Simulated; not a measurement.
# Vacuum-level step and charge transfer in an AA-stacked bilayer of Janus Nb₂COS

## Why I want this number

Nb₂COS here is a hypothetical ordered MXene: a Nb₂C sheet with oxygen on one face and sulfur on the other, built from a structure type and relaxed. Its unlike faces give it a dipole, and so a different work function on each side. For an electrode or a contact I need to know whether stacking two sheets the same way up doubles that difference. A density-functional calculation of the bilayer gives an answer, which I want to check by hand.

## The step across a sheet

I average the charge density over the plane, since its lateral ripples die out within about a cell length outside the surface. Integrating Poisson's equation twice across a neutral sheet, with no field outside, gives

$$\phi_{\text{above}}-\phi_{\text{below}}=\frac{p}{\varepsilon_0A}.$$

An electron has charge $-e$, so its vacuum level changes by

$$\Delta_1=-\frac{e\,p}{\varepsilon_0A}.$$

It is lower on the side to which the dipole points.

| quantity | symbol | value | unit | origin |
| --- | --- | --- | --- | --- |
| dipole of a cell of the monolayer along the upward normal | $p$ | −0.007380 | e Å | computed [1] |
| area of its cell | $A$ | 8.722 | Å² | computed [1] |
| distance between its outer atomic planes | $t$ | 5.178 | Å | computed [1] |
| sheets in the stack | $n$ | 2 | – | from the cell |
| distance between the mid-planes of neighbouring sheets | $d$ | 7.802 | Å | computed [2] |
| dipole per unit field of the monolayer's cell, small fields | $\alpha$ | 0.3201 | e Å²/V | computed [3] |
| computed step of the stack | $\Delta_n^{ref}$ | 0.08796 | eV | computed [2] |
| area of the stack's cell | $A_s$ | 8.585 | Å² | computed [2] |

[1] Computed: unnamed code, plane-wave DFT, PBE-D3(BJ), built-in PAW.

[2] Computed: unnamed code, plane-wave DFT, LDA, built-in PAW.

[3] Computed: unnamed code, plane-wave DFT, PBE-D3(BJ), built-in PAW; response to a field along the normal, atoms held.

Constants: $\varepsilon_0$ = 8.8542×10⁻¹² F/m; $e$ = 1.6022×10⁻¹⁹ C; $c$ = 2.9979×10⁸ m/s.

With lengths in Å and charges in $e$, I first convert the permittivity:

$$\tilde\varepsilon_0=\frac{8.8542\times10^{-12}}{1.6022\times10^{-19}}\times10^{-10}=0.005526\ e/(\text{V Å}).$$

Then

$$\Delta_1=-\frac{-0.007380}{0.005526\times8.722}=0.1531\ \text{eV}.$$

The dipole points down and the vacuum level is higher on the upper side. In debye, with $1\ \text{D}=10^{-21}/c$ C m, the dipole is small:

$$p_D=(-0.007380)(1.6022\times10^{-19})(10^{-10})(2.9979\times10^{8})(10^{21})=-0.0354\ \text{D}.$$

Spread evenly over the atoms' span, the step would mean a field of

$$F_{in}=\frac{0.1531}{5.178}\times10=0.296\ \text{V/nm}.$$

This is only an average; the field between the atomic planes varies strongly.

## Two sheets, if they simply add

An ideal dipole sheet has no field outside it, so a second sheet should leave the first undisturbed. On that assumption

$$\Delta_n=n\Delta_1=2\times0.1531=0.3062\ \text{eV}.$$

The upper sheet's bands ride one step above the lower sheet's. In a semiconductor this staircase would cut the gap by $(n-1)\Delta_1=0.1531$ eV.

Here there is no gap to cut. Two Nb atoms bring ten valence electrons; formally carbon takes four, and oxygen and sulfur two each. Two electrons per cell remain in Nb d bands. An even count does not by itself make a metal, but the full calculations show filled and empty bands overlapping in energy, in one sheet and in two. The bilayer gap is therefore zero, and electrons can run down the staircase from the start.

## The charge that would explain the difference

I treat the moved charge as $\pm q$ on neighbouring sheets. The field is $q/(\varepsilon_0A)$ between them and zero outside, so each sheet feels half of it on average. The two induced dipoles together shorten the spacing by one screening length:

$$\ell=\frac{\alpha}{\tilde\varepsilon_0A}=\frac{0.3201}{0.005526\times8.722}=6.641\ \text{Å},$$

$$d_{eff}=d-\ell=7.802-6.641=1.16\ \text{Å}.$$

That $\ell$ exceeds $t$ is reasonable for a metal sheet, whose screening charge sits slightly outside its outer atoms.

The full calculation differs from the additive step by $0.08796-0.3062=-0.2182$ eV. Counting $q$ as electrons moved to the upper side,

$$q=\frac{(\Delta_n^{ref}-\Delta_n)\,\tilde\varepsilon_0A}{(n-1)\,d_{eff}}=\frac{-0.2182\times0.005526\times8.722}{1\times1.16}=-0.00907,$$

with energies in eV. The minus sign means that electrons go to the lower sheet, down the staircase as they should. As a sheet density,

$$n_s=\frac{0.00907}{8.722}\times10^{16}=1.04\times10^{13}\ \text{cm}^{-2}.$$

| step | symbol | value | unit |
| --- | --- | --- | --- |
| vacuum permittivity in e/(V Å) | $\tilde\varepsilon_0$ | 0.005526 | e/(V Å) |
| vacuum level above less below, one sheet | $\Delta_1$ | 0.1531 | eV |
| the dipole in debye | $p_D$ | −0.0354 | D |
| mean field that the step would mean over the atoms' span | $F_{in}$ | 0.296 | V/nm |
| step of the stack if the sheets add | $\Delta_n$ | 0.3062 | eV |
| screening length | $\ell$ | 6.641 | Å |
| screened spacing | $d_{eff}$ | 1.16 | Å |
| electrons a cell that have moved to the upper side of each gap, from the missing step | $q$ | −0.00907 | e |
| as a sheet density | $n_s$ | 1.04×10¹³ | cm⁻² |

| quantity | by hand | reference | unit | hand value less reference |
| --- | --- | --- | --- | --- |
| vacuum step of the stack | 0.3062 | 0.08796 (a) | eV | +0.218 (+248 %) |

(a) Full calculation, as in [2].

## What the miss tells me

Stacking two sheets the same way up does not double the difference between the outer faces: the computed step of the pair is even smaller than my value for one sheet. The reference is an LDA calculation, not a measurement. Simple addition overshoots it by 0.218 eV, and the metallic character argues for most of that.

The bilayer's ground state has a single Fermi level. If each sheet screens well and has many states at that level, the total step is the work function of the upper sheet's top face less that of the lower sheet's bottom face. That difference is $\Delta_1$, not $2\Delta_1$. The full calculation gives each sheet a little over one state per eV and cell at the Fermi level. Moving 0.01 electron then shifts a sheet's filling by only about 0.008 eV, so alignment should be nearly complete. It removes about 0.15 eV of the miss and needs some 0.006 electron per cell.

The reference still lies 0.065 eV below one step. My monolayer dipole comes from PBE-D3(BJ), the bilayer from LDA with its own relaxed cell. The smaller LDA area alone would raise the step by less than 2 %, which is the wrong direction. The dipole, however, is a small difference between two faces, and a value two-fifths smaller in LDA would close the remainder. That is a conjecture, as is a change of the outer faces by bonding across the contact. An LDA monolayer would separate the two; I have not used one here.

The inferred $q$ is no independent confirmation, because it was fitted to the miss. It is also sensitive: $d_{eff}$ is a small difference of two lengths, and an error of 0.2 Å in the spacing changes $q$ by about a fifth. I trust its direction and its size of about a hundredth of an electron, no more.

## Where the formula holds

- **Size:** The single-sheet law holds for a neutral sheet at heights above about a cell length and well below the flake's width. Farther out, the step fades into the field of a finite dipole.
- **Stack and temperature:** Addition needs weakly coupled, gapped sheets, with $(n-1)\Delta_1$ below the gap by several $k_BT$. Beyond that, charge transfer limits the total step.
- **Doping:** Mobile carriers bring on the transfer earlier. In a metal such as this one it begins with the second sheet, and Fermi-level alignment replaces addition.
- **Coupling:** The plate model needs small fields and a spacing clearly larger than $\ell$. When the electron clouds overlap strongly, "moved charge" and "polarisation" cease to be separate, and the stack must be calculated as one body.

Wall times in the study that this comes from, which may hold more runs than are used here (Nb2CSO, cutoff 420 eV), on shared hosts:

| run | level | atoms | k-mesh | hardware | runs | wall time |
| --- | --- | --- | --- | --- | --- | --- |
| SCF, bands and DOS | LDA | 10 | 18×18×1 | 4 threads of Arm Neoverse N1 | 1 | 79 s |
| relaxation of atoms | LDA | 10 | 12×12×1 | 4 threads of Arm Neoverse N1 | 2 | 61 s each |
| SCF, bands and DOS | PBE-D3(BJ) | 5 | 18×18×1 | 2 threads of Intel Xeon Platinum 8375C at 2.90GHz (Ice Lake) | 1 | 11 s |
| SCF and bands | PBE-D3(BJ) | 5 | 18×18×1 | 2 threads of Intel Xeon Platinum 8375C at 2.90GHz (Ice Lake) | 2 | 13 to 14 s each |
